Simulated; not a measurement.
```xyz
8
Lattice="4.227 0.000 0.000 -2.114 3.661 0.000 0.000 0.000 31.260" Properties=species:S:1:pos:R:3 subject="Stack of 1T-SrBr2 under Bi2Se3 quintuple layer, upper layer turned by 180° in a perpendicular field" method="plane-wave DFT, PBE-D3(BJ), built-in PAW (and 4 further levels or steps)" program="unnamed code" settings_of_one_run="cutoff 420 eV, 12×12×1 k-mesh, smearing width 0.05 eV, 2 layers, PAW set soft 2" cost="13 runs, 18 min in all on 4 threads of Intel Xeon Platinum 8488C (Sapphire Rapids), shared host (the runs of this entry)" notes="The program’s warnings: xc potential rough in thin density. Semilocal functionals give gaps that are too small, and excitons are not included. The field series itself is without spin-orbit coupling." gap_without_field="0.716 eV" ionisation_energy_upper_face="6.06 eV" electron_affinity_upper_face="5.34 eV" step_between_the_vacuum_levels="0.0831 eV" equivalent_conductor_thickness_atoms_held="13.2 Å" equivalent_conductor_thickness_atoms_relaxed="13.8 Å" largest_split_over_2k_that_stays_linear_in_k_at_0p3_v_a="1.77 eV Å"
Br    2.114    1.220    9.000
Sr    0.000    0.000   10.750
Br    0.000    2.441   12.488
Se    0.000    0.000   15.424
Bi    2.114    1.220   16.945
Se    0.000    2.441   18.838
Bi    0.000    0.000   20.733
Se    2.114    1.220   22.260
```

[Logs are printed without paths, hosts, clocks, repeated set-up lines and the standing remarks that a program may print on its own settings, such as how far it seeks lower states.]

[Hosts, paths, dates, database ids (printed as entryN), source tags and the programs' standing remarks are cut or masked in the printed files.]

[Maps of the electrostatic potential energy from the program leave out the sawtooth potential of an applied field or a dipole correction, so their vacuum need not be flat; planar profiles and work functions include it.]
